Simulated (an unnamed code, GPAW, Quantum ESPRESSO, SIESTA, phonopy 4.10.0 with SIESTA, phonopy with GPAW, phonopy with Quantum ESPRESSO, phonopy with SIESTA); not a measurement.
# CsNbTe3 (Pm-3m): zone-centre modes from displaced atoms, part 3 of 3

Wanted: relaxed cell and Γ modes of CsNbTe3 (Pm-3m), from more than one program.

Quantum ESPRESSO 7.5; DFT PBEsol, scalar-relativistic, plane waves, PseudoDojo norm-conserving pseudopotentials (first level; the others are named where they enter).

So far, highest optical zone-centre mode (no LO-TO term) (cm⁻¹): step 5 (from forces to phonons, Quantum ESPRESSO PBEsol (own cell)) 179; step 8 (from forces to phonons, GPAW LDA (own cell)) 193.

The structure was built from a prototype and need not be the compound's stable phase.

## 11. From forces to phonons, SIESTA PBEsol DZP

Level of this step: DFT PBEsol, numerical atomic orbitals (DZP), PseudoDojo norm-conserving pseudopotentials converted to PSML (phonopy 4.10.0 with SIESTA).

Contents of phonons.py:

```python
import numpy as np
import phonopy

ph = phonopy.load('phonopy_disp.yaml', produce_fc=False, is_nac=False)
f = np.load('forces.npy')
ph.forces = f - f.mean(axis=1, keepdims=True)
ph.produce_force_constants()
ph.symmetrize_force_constants()
ph.run_qpoints([[0, 0, 0]])
print('THz', np.round(ph.qpoints.frequencies[0], 3))
ph.set_irreps([0, 0, 0], degeneracy_tolerance=0.05)
ph.show_irreps()
```

Run with:

```sh
> python phonons.py
```

What it wrote:

```text
THz [-0.    -0.     0.     0.843  0.843  0.843  1.74   1.74   1.74   2.243
  2.243  2.243  5.792  5.792  5.792]

-------------------------------
  Irreducible representations
-------------------------------
q-point: [0. 0. 0.]
Point group: m-3m
Point group at q-point: m-3m

Original rotation matrices:

     1         2         3         4         5         6
 --------  --------  --------  --------  --------  --------
  1  0  0  -1  0  0   0 -1  0   0  1  0  -1  0  0   1  0  0
  0  1  0   0 -1  0   1  0  0  -1  0  0   0 -1  0   0  1  0
  0  0  1   0  0 -1   0  0  1   0  0 -1   0  0  1   0  0 -1

     7         8         9        10        11        12
 --------  --------  --------  --------  --------  --------
[...]
13        14        15        16        17        18
 --------  --------  --------  --------  --------  --------
[...]
37        38        39        40        41        42
[...]
43        44        45        46        47        48
[...]
Transformation matrix:

 1.000  0.000  0.000
 0.000  1.000  0.000
[...]
C2        sgd       C3        S6        C4        S4
[...]
C3        S6        C2        sgd       C3        S6
[...]
C4        S4        C3        S6        C4        S4
[...]
C3        S6        C2        sgd       C3        S6
 --------  --------  --------  --------  --------  --------
[...]
C2        sgd       C3        S6        C4        S4
 --------  --------  --------  --------  --------  --------
[...]
0  0 -1   0  0  1   0  0 -1   0  0  1   0  0 -1   0  0  1
  0 -1  0   0  1  0  -1  0  0   1  0  0   0  1  0   0 -1  0

Character table:

  1 (  -0.000): T1u
    ( 3,   0.0) ( 3, 180.0) ( 1,   0.0) ( 1, 180.0) ( 1, 180.0) ( 1,   0.0)
    ( 1,   0.0) ( 1, 180.0) ( 1, 180.0) ( 1,   0.0) ( 1, 180.0) ( 1,   0.0)
    ( 1, 180.0) ( 1,   0.0) ( 1, 180.0) ( 1,   0.0) ( 0,   0.0) ( 0,   0.0)
[...]
4 (   0.843): T1u
[...]
7 (   1.740): T2u
[...]
10 (   2.243): T1u
[...]
13 (   5.792): T1u
[...]
( 0,   0.0) ( 0,   0.0) ( 1, 180.0) ( 1,   0.0) ( 0,   0.0) ( 0,   0.0)
    ( 1, 180.0) ( 1,   0.0) ( 0,   0.0) ( 0,   0.0) ( 1,   0.0) ( 1, 180.0)
```

Worked out from the results:

* highest optical zone-centre mode (no LO-TO term): 193.2 cm⁻¹
* lowest optical zone-centre mode: 28.12 cm⁻¹

No LO-TO term; unit eigenvectors of the mass-weighted matrix. Modes at Γ, with each element's share of the kinetic energy:

```
mode  frequency (cm⁻¹)  symmetry  Cs %  Nb %  Te %
   1               0.0       T1u    22    15    63
   2               0.0       T1u    22    15    63
   3               0.0       T1u    22    15    63
   4              28.1       T1u    18    51    31
   5              28.1       T1u    18    51    31
   6              28.1       T1u    18    51    31
   7              58.0       T2u     0     0   100
   8              58.0       T2u     0     0   100
   9              58.0       T2u     0     0   100
  10              74.8       T1u    60     2    37
  11              74.8       T1u    60     2    37
  12              74.8       T1u    60     2    37
  13             193.2       T1u     0    31    69
  14             193.2       T1u     0    31    69
  15             193.2       T1u     0    31    69
```

Displacements in mode 6 (28.1 cm⁻¹), the largest set to 1:
```
Cs1 -0.18 -0.19 -0.49
Nb2  0.37  0.39  1.00
Te3 -0.12 -0.13  0.46
Te4 -0.12  0.18 -0.34
Te5  0.17 -0.13 -0.34
```

Displacements in mode 10 (74.8 cm⁻¹), the largest set to 1:
```
Cs1 -0.06  1.00  0.23
Nb2 -0.01  0.24  0.06
Te3  0.03 -0.56 -0.02
Te4  0.03 -0.09 -0.13
Te5  0.01 -0.56 -0.13
```

The highest optical mode goes from 179 cm⁻¹ in the first level to 193 cm⁻¹ in the same cell.

## 12. The two compared: Quantum ESPRESSO PBEsol PseudoDojo 74 (own cell) and SIESTA PBEsol DZP

Numbers from this step:

```yaml
root_mean_square_difference: 10.13 cm⁻¹
largest_difference: 14.23 cm⁻¹
```

Optical modes, paired by symmetry label. Frequencies side by side, by row:

```
q (reciprocal lattice)  mode  Quantum ESPRESSO PBEsol PseudoDojo 74 (own cell) (cm⁻¹)  SIESTA PBEsol DZP (cm⁻¹)
                 0 0 0     4                                                    37.86                     28.12
                 0 0 0     5                                                    37.86                     28.12
                 0 0 0     6                                                    37.86                     28.12
                 0 0 0     7                                                    51.48                     58.04
                 0 0 0     8                                                    51.48                     58.04
                 0 0 0     9                                                    51.48                     58.04
                 0 0 0    10                                                    66.48                     74.83
                 0 0 0    11                                                    66.48                     74.83
                 0 0 0    12                                                    66.48                     74.83
                 0 0 0    13                                                      179                     193.2
                 0 0 0    14                                                      179                     193.2
                 0 0 0    15                                                      179                     193.2
```

The largest difference on the solved modes is 14.2 cm⁻¹, 8.0 % of the first level's highest frequency, on a mode that goes from 179 to 193 cm⁻¹.

## 13. The ladder

Results are set side by side.

Optical modes at the zone centre, no LO-TO term. Levels:

```
                                           level  volume (Å³/atom)  highest (cm⁻¹)  median (cm⁻¹)  lowest optical (cm⁻¹)  imaginary modes
Quantum ESPRESSO PBEsol PseudoDojo 74 (own cell)             33.11             179             59                   37.9                0
                         GPAW LDA 500 (own cell)             31.93           192.6           63.9                   46.5                0
                               SIESTA PBEsol DZP             33.11           193.2           66.4                   28.1                0
```

The highest mode spans 179.0 to 193.2 cm⁻¹ over the rows.

## 14. Outcome

```
space group after relaxation                                                      : Pm-3m
highest and lowest optical mode, Quantum ESPRESSO PBEsol PseudoDojo 74 (own cell) : 179 and 38 cm⁻¹
highest and lowest optical mode, GPAW LDA 500 (own cell)                          : 193 and 46 cm⁻¹
highest and lowest optical mode, SIESTA PBEsol DZP                                : 193 and 28 cm⁻¹
highest optical zone-centre mode (no LO-TO term) (first level)                    : 179.0 cm⁻¹
```

In words: With Quantum ESPRESSO PBEsol the optical modes of CsNbTe3 at the zone centre run from 38 to 179 cm⁻¹, so it is stable at Γ. In the first level's cell, SIESTA PBEsol DZP misses Quantum ESPRESSO PBEsol PseudoDojo 74 by 5.7 % of its highest frequency (root mean square). Each in its own relaxed cell, GPAW LDA 500 misses Quantum ESPRESSO PBEsol PseudoDojo 74 by 4.9 % of its highest frequency (root mean square). GPAW LDA 500 (own cell) and SIESTA PBEsol DZP stand 5.2 % apart by the same measure. The levels ran on unlike k meshes (6×6×6 and 8×8×8), which enters the differences in a metal. No row of the table has an imaginary mode at the zone centre; other wavevectors were not solved. These are harmonic frequencies at zero temperature: anharmonic shifts and linewidths and thermal expansion are left out. Spin-orbit coupling is left out, which can matter for the heavy elements here. In a metal the frequencies hang on the k mesh and the smearing, most of all near Kohn anomalies. The unnamed code's run uses PAW files made for PBE under another functional. The structure is a hypothetical one, built on a prototype. The electrons are smeared by 0.1 eV in the forces, which acts like an electron temperature; in a metal or semimetal, modes can move by several per cent with it and with the k mesh.

Wall times in the study that this comes from, which may hold more runs than are used here (PBEsol, CsNbTe3, 5 atoms), all on 4 threads of Arm Neoverse V1, shared host:

| program | run | k-mesh | cutoff | basis | supercell | wall time |
| --- | --- | --- | --- | --- | --- | --- |
| unnamed code | SCF | 4×4×4 | 420 eV | – | – | 1.8 s |

[Host names and launcher messages were left out of these logs when they were recorded.]

[Logs are printed without paths, hosts, clocks, repeated set-up lines and the standing remarks that a program may print on its own settings, such as how far it seeks lower states.]

[Hosts, paths, dates, database ids (printed as entryN), source tags and the programs' standing remarks are cut or masked in the printed files.]
